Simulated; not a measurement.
# Interface layers in Zr/WSe2/Zr

What does a monolayer at the interface do to tunnelling in Zr/WSe2/Zr? Both electrodes are Zr hcp(0001); the barrier is WSe2 3R layers (two layers in the relaxed core). In the first transport cell, after relaxation, the nearest pair of electrode and barrier is Zr–Se at 2.79 Å, along the normal, at the lower face and Zr–Se at 2.79 Å, along the normal, at the upper one. Added layers are forced onto the same net, whatever their own spacing. All share a net of side 3.3 Å, which strains the lower electrode by +2.2 % and the barrier by +0.0 %, against typed lattice constants near PBE's. The first steps treat the bulk electrodes alone.

Calculated with an electronic-structure code; PBE+D3(BJ) DFT, plane waves, PAW files, in the first sound run; inputs show where later runs differ.

Most raw output is cut from this account.

## Step 1: Set-up

It takes space group P6_3/mmc (No. 194, hexagonal). Conventional cell: a = 3.300 Å, b = 3.300 Å, c = 5.092 Å, α = 90.00°, β = 90.00°, γ = 120.00°. Zr has 12 Zr at 3.18 to 3.30 Å nearest.

## Step 2: Layer spacing of the electrode

The electrode is held to the junction's net and relaxed along the normal; its spacing is used for the ideal lead layers.

The input, input.yaml:

```yaml
crystal:
  lattice:
    - [3.3, 0.0, 0.0]
    - [-1.65, 2.8578838325, 0.0]
    - [0.0, 0.0, 5.0915696594]
  atoms:
    - { symbol: Zr, position: [0.0, 0.0, 0.0] }
    - { symbol: Zr, position: [0.3333333333, 0.6666666667, 0.5] }
kpoints:
  mp_grid: { grid: [12, 12, 6] }
scf:
  occupations: { method: fermi_dirac, width: 0.1 }
  max_iter: 150
hamiltonian:
  xc: pbe
  dispersion: d3bj
relax:
  f_tol: 0.01
  max_steps: 40
  cell: { fix: [a, b, angles] }
```

Started as:

```console
$ dft run input.yaml --threads 4 --pin off --max-ram 12288MiB --backend cpu --events-out ev --progress --plain --runs-dir out
```

The job ended after 3.3 s (4 threads of Arm Neoverse V2, shared host; peak memory 0.39 GiB).

The steps of the relaxation:

```tsv
step	energy less that of the first step (eV)	largest force component (eV/Å)	pressure (GPa)	volume (Å³)
1	0.0000	0.0000	-5.66	48.02
2	-0.0091	0.0000	-2.52	46.39
3	-0.0123	0.0000	-3.68	46.96
4	-0.0123	0.0000	-3.64	46.94
5*	-0.0122	0.0000	-3.64	46.94
```

Relaxation steps marked * repeat the geometry before them on a plane-wave basis chosen anew for their cell, so energy and pressure can jump there.

The run keeps the 24 symmetry operations that it works with, so distortions that break them were not tested.

```tsv
conventional cell, symmetrised	before	after	change
a (Å)	3.300	3.300	+0.0 %
b (Å)	3.300	3.300	+0.0 %
c (Å)	5.092	4.977	-2.2 %
volume (Å³/atom)	24.01	23.47	-2.2 %
```

Final coordinates:

```xyz
2
Lattice="3.3000 0.0000 0.0000 -1.6500 2.8579 0.0000 0.0000 0.0000 4.9772" Properties=species:S:1:pos:R:3 pbc="T T T"
Zr    0.0000    0.0000    0.0000
Zr    0.0000    1.9053    2.4886
```

This step gave:

```yaml
free_energy: -8368.7205 eV
fermi_energy: 13.86 eV
pressure: -3.642 GPa
```

The cell shrank by 2.2 % in volume.

## Step 3: Relaxation, 14 atoms

System of this step: Zr/WSe2/Zr. The cell holds 14 atoms: 8 Zr, 4 Se and 2 W. Its edges and angles: a = 3.300 Å, b = 3.300 Å, c = 46.935 Å, α = 90.0°, β = 90.0°, γ = 120.0°. Vacuum lies along c.

The starting distances are typed guesses, too rough for a quantity that is exponential in distance. A short slab in vacuum serves: only the barrier and the layers next to it are taken over, and later cells can add or drop layers in the barrier's middle. The dipole correction removes the field that unlike faces would set up across the vacuum. Dispersion is added because the sheets are held by van der Waals forces.

The input, input.yaml:

```yaml
crystal:
  lattice:
    - [3.3, 0.0, 0.0]
    - [-1.65, 2.8578838325, 0.0]
    - [0.0, 0.0, 46.9347089783]
  atoms:
    - { symbol: Zr, position: [0.33333333, 0.66666667, 0.1704495495] }
    - { symbol: Zr, position: [0.0, 0.0, 0.2246905341] }
    - { symbol: Zr, position: [0.33333333, 0.66666667, 0.2789315188] }
    - { symbol: Zr, position: [0.0, 0.0, 0.3331725035] }
    - { symbol: Se, position: [0.0, 0.0, 0.3949604651] }
    - { symbol: W, position: [0.66666667, 0.33333333, 0.4307548705] }
    - { symbol: Se, position: [0.0, 0.0, 0.4665492759] }
    - { symbol: Se, position: [0.66666667, 0.33333333, 0.5334507241] }
    - { symbol: W, position: [0.33333333, 0.66666667, 0.5692451295] }
    - { symbol: Se, position: [0.66666667, 0.33333333, 0.6050395349] }
    - { symbol: Zr, position: [0.66666667, 0.33333333, 0.6668274965] }
    - { symbol: Zr, position: [0.0, 0.0, 0.7210684812] }
    - { symbol: Zr, position: [0.66666667, 0.33333333, 0.7753094659] }
    - { symbol: Zr, position: [0.0, 0.0, 0.8295504505] }
kpoints:
  mp_grid: { grid: [8, 8, 1] }
scf:
  occupations: { method: fermi_dirac, width: 0.1 }
  max_iter: 150
hamiltonian:
  xc: pbe
  dispersion: d3bj
efield:
  axis: 3
  dipole_correction: true
relax:
  f_tol: 0.04
  max_steps: 60
output:
  forces: true
```

Elapsed: 49 s, on 4 threads; peak memory 1.4 GiB; 3.2 min of CPU time.

Relaxation path:

```tsv
step	energy less that of the first step (eV)	largest force component (eV/Å)
1	0.0000	0.6285
2	-0.1561	0.4445
3	-0.2065	0.0763
4	-0.2107	0.0930
5	-0.2130	0.0073
```

Forces are held to the 6 operations that the run works with; a distortion that breaks them can't arise in this run.

The atoms that moved most (Å):

```tsv
atom	dx	dy	dz	length
Zr14	0.000	0.000	-0.420	0.420
Zr1	0.000	0.000	0.419	0.419
Zr12	0.000	0.000	-0.281	0.281
Zr3	0.000	0.000	0.280	0.280
Zr13	0.000	0.000	-0.244	0.244
Zr2	0.000	0.000	0.244	0.244
Zr11	0.000	0.000	-0.176	0.176
Zr4	0.000	0.000	0.175	0.175
```

This step gave:

| Quantity | Value |
| --- | --- |
| free energy | -76123.6561 eV |
| Fermi energy | 8.488 eV |

The largest force component on a free atom ends at 0.0073 eV/Å. At one or more of this run's solves the program warned of density in the dipole ramp over its bound, where dipole, forces and levels can be off.

## Step 4: T(E) of the junction, inserted clean, atomic planes in the barrier 6

This step: PBE DFT, plane waves, PAW files; ballistic transmission by layer matching between semi-infinite leads.

System of this step: Zr/WSe2/Zr. The cell holds 28 atoms: 22 Zr, 4 Se and 2 W. Its edges and angles: a = 3.300 Å, b = 3.300 Å, c = 78.985 Å, α = 90.0°, β = 90.0°, γ = 120.0°. Regions: left electrode, 11 atoms (11 Zr); barrier, 6 atoms (4 Se and 2 W); right electrode, 11 atoms (11 Zr). Vacuum lies along c.

The relaxed core is set between ideal electrode layers (this cell holds 6 atomic planes between the electrodes; where that differs from the relaxed slab, whole periods were copied in or cut out without a new relaxation), which the solver continues as semi-infinite leads. A wide energy window on a coarse mesh (12×12) shows where the Fermi level lies against the barrier's bands; the projected density of states shows how far the metals' states reach in.

The input, input.yaml:

```yaml
crystal:
  lattice:
    - [3.3, 0.0, 0.0]
    - [-1.65, 2.8578838325, 0.0]
    - [0.0, 0.0, 78.9854917698]
  atoms:
    - { symbol: Zr, position: [0.0, 0.0, 0.0886238706] }
    - { symbol: Zr, position: [0.33333333, 0.66666667, 0.1201307548] }
    - { symbol: Zr, position: [0.0, 0.0, 0.151637639] }
    - { symbol: Zr, position: [0.33333333, 0.66666667, 0.1831445233] }
    - { symbol: Zr, position: [0.0, 0.0, 0.2146514075] }
    - { symbol: Zr, position: [0.33333333, 0.66666667, 0.2461582917] }
    - { symbol: Zr, position: [0.0, 0.0, 0.2776651759] }
    - { symbol: Zr, position: [0.33333333, 0.66666667, 0.3091720602] }
[... 16 atom lines left out ...]
    - { symbol: Zr, position: [0.0, 0.0, 0.8168554767] }
    - { symbol: Zr, position: [0.66666667, 0.33333333, 0.848362361] }
    - { symbol: Zr, position: [0.0, 0.0, 0.8798692452] }
    - { symbol: Zr, position: [0.66666667, 0.33333333, 0.9113761294] }
kpoints:
  mp_grid: { grid: [12, 12, 1] }
scf:
  occupations: { method: fermi_dirac, width: 0.1 }
  max_iter: 150
hamiltonian:
  xc: pbe
output:
  transmission:
    kmesh: [12, 12]
    e_range: [-2.5, 2.5]
    de: 0.1
    leads: [[4, 6], [22, 24]]
  dos: { projected: true, e_range: [-6, 5], de: 0.05 }
  write_potential: true
  write_density: true
  volumetric_format: npy
```

The job ended after 5 min (4 threads; peak memory 5.2 GiB; 17 min of CPU time).

This step gave:

```yaml
free_energy: -134690.7809 eV
fermi_energy: 11.30 eV
level_to_which_the_leads_are_filled: 0 eV from the Fermi level
transmission_at_the_fermi_level_a_spin_zone_mean: 0.008362
channels_of_the_lower_lead: 0.6944
channels_of_the_upper_lead: 0.6944
potential_step_in_the_lower_lead: 80.8 meV
potential_step_in_the_upper_lead: 31.3 meV
```

One spin. Transmission, zone mean against energy, zero at the Fermi level:

energy (eV), transmission, zone mean and a bar:
```
    -2.50      0.076 #####
    -2.30      0.016 #
    -2.20      0.013 #
    -2.00      0.085 ######
    -1.80      0.018 #
    -1.60      0.005 
    -1.50      0.000 
    -1.30      0.000 
    -1.10      0.001 
    -0.90      0.005 
    -0.80      0.017 #
    -0.60      0.012 #
    -0.40      0.021 #
    -0.30      0.000 
    -0.10      0.006 
     0.00      0.008 #
     0.10      0.029 ##
     0.30      0.030 ##
     0.40      0.039 ###
     0.60      0.138 ##########
     0.70      0.205 ##############
     0.80      0.108 ########
     0.90      0.129 #########
     1.10      0.105 #######
     1.30      0.431 ##############################
     1.50      0.091 ######
     1.60      0.140 ##########
     1.80      0.194 #############
     2.00      0.121 ########
     2.20      0.298 #####################
     2.30      0.362 #########################
     2.50      0.226 ################
```

One spin. Table of open channels, zone mean by energy, zero at the Fermi level:

```tsv
energy (eV)	lower lead	upper lead
-2.50	1	1
-2.30	0.792	0.792
-2.00	0.660	0.660
-1.80	0.660	0.660
-1.50	0.562	0.562
-1.30	0.910	0.910
-1.10	1.19	1.19
-0.80	1.77	1.77
-0.60	1.65	1.65
-0.40	0.688	0.688
-0.10	0.542	0.542
0.00	0.694	0.694
0.10	0.861	0.861
0.40	1.16	1.16
0.60	1.40	1.40
0.80	1.38	1.38
1.10	1.32	1.32
1.30	1.40	1.40
1.50	1.02	1.02
1.80	1.20	1.20
2.00	1.08	1.10
2.30	1.09	1.09
2.50	1.09	1.09
```

Transmission over k1 and k2. At 0.0000 eV from the Fermi level.

Ten even steps from '_' (0.0000) to '@' (0.0801):
```
__________________@@@@__
__________________@@__@@
____________________@@@@
__________==____________
________==____==________
________________________
__________==____==______
______________==________
__@@@@__________________
__@@__@@________________
____@@@@________________
________________________
```
Columns: k1 (b1) from -0.5 to 0.417; rows upwards: k2 (b2) from -0.5 to 0.417.

Open channels of the lower lead over k1 and k2. At 0.0000 eV from the Fermi level.

Ten even steps from '0' (0.00) to '9' (2.00):
```
000000009999
900000009999
900000000999
900055500099
000059950000
000059095000
000005995000
999000555000
999900000000
999990000000
099990000000
009990009990
```
Columns: k1 (b1) from -0.5 to 0.417; rows upwards: k2 (b2) from -0.5 to 0.417.

Projected DOS an atom over height of the atomic layer and energy from the Fermi level. Layers: Zr Zr Zr Zr Zr Zr Zr Zr Zr Zr Zr Se W Se Se W Se Zr Zr Zr Zr Zr Zr Zr Zr Zr Zr Zr; projections on atoms miss part of the total, and the computed bands can run out at the top of the range; a column is the mean of 2 neighbouring layers, the last of those left over.

Values in states/eV, 22 rows by 14 columns, each cell a mean:
```
1.92 1.99 1.98 2.03 1.62 0.79 0.16 0.16 0.79 1.62 2.03 1.98 1.99 1.92
1.47 1.09 1.04 1.01 0.97 0.93 0.25 0.25 0.94 0.97 1.01 1.04 1.09 1.47
1.38 0.64 0.52 0.54 0.74 0.89 0.21 0.21 0.88 0.74 0.54 0.52 0.64 1.38
1.28 1.30 1.47 1.45 1.52 0.74 0.12 0.12 0.74 1.52 1.45 1.47 1.30 1.28
1.59 1.65 1.45 1.45 1.57 0.73 0.14 0.14 0.73 1.57 1.45 1.45 1.65 1.59
1.52 1.36 1.40 1.42 1.13 0.62 0.17 0.17 0.62 1.13 1.42 1.40 1.36 1.52
0.92 0.88 0.92 0.91 0.93 0.44 0.44 0.49 0.46 0.93 0.91 0.92 0.88 0.92
0.95 1.07 1.10 1.09 1.13 0.70 1.06 1.10 0.71 1.12 1.09 1.09 1.07 0.95
1.48 1.48 1.46 1.51 1.61 0.97 1.06 1.02 0.96 1.62 1.52 1.46 1.48 1.48
1.23 1.29 1.31 1.26 1.33 0.72 0.65 0.60 0.71 1.33 1.26 1.31 1.30 1.23
0.83 1.01 0.96 0.97 0.98 0.45 0.55 0.59 0.46 0.97 0.97 0.96 1.00 0.82
0.56 0.91 0.93 0.93 0.71 0.63 1.13 1.11 0.64 0.71 0.94 0.93 0.91 0.57
0.32 0.38 0.39 0.37 0.34 0.50 0.89 0.89 0.50 0.35 0.37 0.39 0.38 0.32
0.23 0.27 0.28 0.28 0.26 0.58 1.09 1.14 0.67 0.27 0.28 0.28 0.27 0.23
0.16 0.18 0.18 0.18 0.19 0.55 0.83 0.65 0.39 0.19 0.18 0.18 0.18 0.17
0.15 0.16 0.15 0.16 0.16 0.46 0.87 1.04 0.48 0.16 0.16 0.15 0.16 0.15
0.11 0.12 0.15 0.13 0.13 0.40 0.81 0.86 0.45 0.13 0.14 0.15 0.12 0.11
0.08 0.08 0.07 0.09 0.08 0.31 0.53 0.43 0.28 0.08 0.09 0.07 0.08 0.08
0.05 0.11 0.12 0.11 0.09 0.34 0.49 0.49 0.34 0.09 0.11 0.12 0.11 0.05
0.02 0.06 0.05 0.06 0.04 0.42 0.69 0.72 0.55 0.05 0.06 0.05 0.06 0.02
0.00 0.01 0.01 0.01 0.01 0.75 0.95 0.94 0.60 0.00 0.01 0.01 0.01 0.00
0.00 0.00 0.00 0.00 0.00 0.42 0.41 0.40 0.42 0.00 0.00 0.00 0.00 0.00
```
Columns: height of the atomic layer (Å) from 8.24 to 70.7 (not evenly spaced); rows upwards: energy from the Fermi level (eV) from -6 to 0.5.

At the Fermi level the transmission is 0.0084, as a zone mean for one spin on this coarse mesh. At the Fermi level the layers of this cell's barrier hold from 0.072 to 0.51 states an eV and atom: none is empty there, through tails of the electrodes' states or through bands of its own. In the worse lead the potential repeats within 81 meV, which the program flags as too much for a lead, so G carries that doubt.

## Step 5: Conductance on a fine mesh, inserted clean, atomic planes in the barrier 6

The conductance needs T(E) within ten thermal energies of the Fermi level, on steps under 1.5 kT, and a finer mesh (30×30), since the current can rest on few wavevectors.

input.yaml, as its differences from that of step 4:

```diff
@@ -43,9 +43,5 @@
   transmission:
-    kmesh: [12, 12]
-    e_range: [-2.5, 2.5]
-    de: 0.1
+    kmesh: [30, 30]
+    e_range: [-0.26, 0.27]
+    de: 0.0375
     leads: [[4, 6], [22, 24]]
-  dos: { projected: true, e_range: [-6, 5], de: 0.05 }
-  write_potential: true
-  write_density: true
-  volumetric_format: npy
```

The job ended after 8.2 min (4 threads; peak memory 4.3 GiB).

This step gave:

```
transmission at the Fermi level (a spin, zone mean) : 0.01087
channels of the lower lead                          : 0.6311
channels of the upper lead                          : 0.6044
ballistic conductance of the lower lead             : 5.22e14 S/m²
ballistic conductance of the upper lead             : 5.22e14 S/m²
junction conductance                                : 9.76e12 S/m²
error estimates by source, in the log's order       : 0.2, 11.2, 36.2, 662.7, 56.6 %
resistance-area product beyond the leads            : 0.1006 Ω um²
```

One spin. Transmission, zone mean against energy, zero at the Fermi level:

```tsv
energy (eV)	transmission, zone mean
-0.260	0.00336
-0.223	0.00190
-0.185	0.00507
-0.147	0.00473
-0.110	0.00324
-0.072	0.00509
-0.035	0.00719
0.003	0.0109
0.040	0.0165
0.077	0.0259
0.115	0.0236
0.152	0.0238
0.190	0.0154
0.228	0.0218
0.265	0.0237
```

One spin. Table of open channels, zone mean by energy, zero at the Fermi level:

```tsv
energy (eV)	lower lead	upper lead
-0.260	0.28	0.28
-0.223	0.327	0.327
-0.185	0.413	0.413
-0.147	0.467	0.467
-0.110	0.493	0.493
-0.072	0.613	0.607
-0.035	0.616	0.613
0.003	0.631	0.604
0.040	0.678	0.678
0.077	0.758	0.731
0.115	0.831	0.804
0.152	0.844	0.844
0.190	1.06	1.06
0.228	1.14	1.13
0.265	1.13	1.12
```

Transmission over k1 and k2. At 0.0025 eV from the Fermi level; zeros and values more than six decades under the largest are shown at that floor.

log10 of the mean of each cell; the least values stand at a floor. Values, 12 rows by 16 columns:
```
-6.2 -6.2 -6.2 -4.5 -4.1 -4.4 -6.2 -6.2 -6.2 -6.2 -3.2 -1.7 -1.0 -1.0 -2.9 -4.2
-3.5 -6.2 -6.2 -6.2 -6.2 -6.2 -6.2 -6.2 -6.2 -6.2 -3.1 -1.8 -1.2 -1.2 -1.7 -1.6
-2.8 -5.0 -6.2 -6.2 -6.2 -6.2 -6.2 -6.2 -6.2 -6.2 -6.2 -2.4 -1.0 -0.9 -0.8 -1.1
-2.9 -5.0 -6.2 -6.2 -6.2 -2.6 -1.7 -1.7 -4.4 -6.2 -6.2 -5.1 -2.8 -1.7 -2.6 -1.7
-6.2 -6.2 -6.2 -6.2 -3.6 -1.6 -3.3 -3.8 -2.0 -1.8 -2.9 -6.2 -6.2 -6.2 -6.2 -6.2
-6.2 -6.2 -6.2 -6.2 -4.3 -1.8 -3.4 -6.2 -6.0 -2.4 -1.9 -4.8 -6.2 -6.2 -6.2 -6.2
-6.2 -6.2 -6.2 -6.2 -6.2 -2.6 -1.8 -2.4 -5.2 -5.1 -1.8 -2.0 -6.2 -6.2 -6.2 -6.2
-3.0 -3.4 -3.0 -3.9 -6.2 -6.2 -3.1 -1.9 -2.0 -1.8 -1.7 -2.2 -6.2 -6.2 -6.2 -6.2
-1.9 -1.4 -1.7 -1.5 -2.9 -4.7 -6.2 -6.2 -6.2 -3.3 -3.4 -6.2 -6.2 -6.2 -6.2 -3.9
-1.9 -0.7 -1.2 -0.7 -1.3 -2.4 -6.2 -6.2 -6.2 -6.2 -6.2 -6.2 -6.2 -6.2 -6.2 -4.5
-3.2 -2.9 -1.7 -0.7 -1.6 -2.8 -6.2 -6.2 -6.2 -6.2 -6.2 -6.2 -6.2 -6.2 -6.2 -6.2
-6.2 -4.2 -2.0 -1.4 -1.6 -2.3 -6.2 -6.2 -6.2 -6.2 -3.7 -2.9 -3.0 -3.1 -6.2 -6.2
```
Columns: k1 (b1) from -0.5 to 0.467; rows upwards: k2 (b2) from -0.5 to 0.467.

G = 9.8e12 S/m² (1/G = 0.102 Ω µm²). The largest error estimate is 663 %, from the leads' potential steps. In the worse lead the potential repeats within 81 meV, which the program flags as too much for a lead, so G carries that doubt. By hand, Landauer's formula with T at one energy: G = (e²/h) ΣT / A = 3.874e-5 S × 0.0217 / 9.431 Å² = 8.9e12 S/m², with T summed over both spins. The printed value averages T over the Fermi window and is 1.1 times this.

## Step 6: Relaxing the interfaces, 15 atoms, inserted 1 monolayer of Cu at the left face

This step: PBE+D3(BJ) DFT, plane waves, PAW files.

System of this step: Zr/1 monolayer of Cu/WSe2/Zr. The cell holds 15 atoms: 8 Zr, 1 Cu, 4 Se and 2 W. Cell: a = 3.300 Å, b = 3.300 Å, c = 49.405 Å, α = 90.0°, β = 90.0°, γ = 120.0°. Vacuum lies along c.

The new interface needs a relaxation of its own, since bond lengths at the faces set the dipole and the overlap. A short slab in vacuum serves: only the barrier and the layers next to it are taken over, and later cells can add or drop layers in the barrier's middle. The dipole correction removes the field that unlike faces would set up across the vacuum. Dispersion is added because the sheets are held by van der Waals forces.

The input, input.yaml:

```yaml
crystal:
  lattice:
    - [3.3, 0.0, 0.0]
    - [-1.65, 2.8578838325, 0.0]
    - [0.0, 0.0, 49.4054173788]
  atoms:
    - { symbol: Zr, position: [0.33333333, 0.66666667, 0.1619255625] }
    - { symbol: Zr, position: [0.0, 0.0, 0.2134540176] }
    - { symbol: Zr, position: [0.33333333, 0.66666667, 0.2649824727] }
    - { symbol: Zr, position: [0.0, 0.0, 0.3165109277] }
    - { symbol: Cu, position: [0.33333333, 0.66666667, 0.3665197837] }
    - { symbol: Se, position: [0.33333333, 0.66666667, 0.4252178001] }
    - { symbol: W, position: [0.0, 0.0, 0.4592221682] }
    - { symbol: Se, position: [0.33333333, 0.66666667, 0.4932265363] }
    - { symbol: Se, position: [0.0, 0.0, 0.5567823196] }
    - { symbol: W, position: [0.66666667, 0.33333333, 0.5907866877] }
    - { symbol: Se, position: [0.0, 0.0, 0.6247910559] }
    - { symbol: Zr, position: [0.0, 0.0, 0.6834890723] }
    - { symbol: Zr, position: [0.33333333, 0.66666667, 0.7350175273] }
    - { symbol: Zr, position: [0.0, 0.0, 0.7865459824] }
    - { symbol: Zr, position: [0.33333333, 0.66666667, 0.8380744375] }
kpoints:
  mp_grid: { grid: [8, 8, 1] }
scf:
  occupations: { method: fermi_dirac, width: 0.1 }
  max_iter: 150
hamiltonian:
  xc: pbe
  dispersion: d3bj
efield:
  axis: 3
  dipole_correction: true
relax:
  f_tol: 0.04
  max_steps: 60
output:
  forces: true
```

Wall time 2.3 min (4 threads); peak memory 1.6 GiB; 9.1 min of CPU time.

Relaxation path:

```tsv
step	energy less that of the first step (eV)	largest force component (eV/Å)
1	0.0000	0.9784
2	-0.3973	0.4355
3	-0.5497	0.2453
4	-0.6426	0.2242
5	-0.6643	0.5409
6	-0.7275	0.0639
7	-0.7416	0.1114
8	-0.7427	0.1127
9	-0.7447	0.0051
10	-0.7447	0.0050
```

The run keeps the 6 symmetry operations that it works with, so distortions that break them were not tested.

The atoms that moved most (Å):

```tsv
atom	dx	dy	dz	length
Zr1	0.000	0.000	0.977	0.977
Zr3	0.000	0.000	0.822	0.822
Zr2	0.000	0.000	0.801	0.801
Zr4	0.000	0.000	0.739	0.739
Zr15	0.000	0.000	-0.666	0.666
Zr13	0.000	0.000	-0.524	0.524
Zr14	0.000	0.000	-0.490	0.490
Zr12	0.000	0.000	-0.419	0.419
```

This step gave:

- free energy: -82749.0608 eV
- Fermi energy: 8.428 eV

The largest force component on a free atom ends at 0.0050 eV/Å. At one or more of this run's solves the program warned of density in the dipole ramp over its bound, where dipole, forces and levels can be off.

[end of part 1 of 3]

[Logs are printed without paths, hosts, clocks, repeated set-up lines and the standing remarks that a program may print on its own settings, such as how far it seeks lower states.]

[Hosts, paths, dates, database ids (printed as entryN), source tags and the programs' standing remarks are cut or masked in the printed files.]
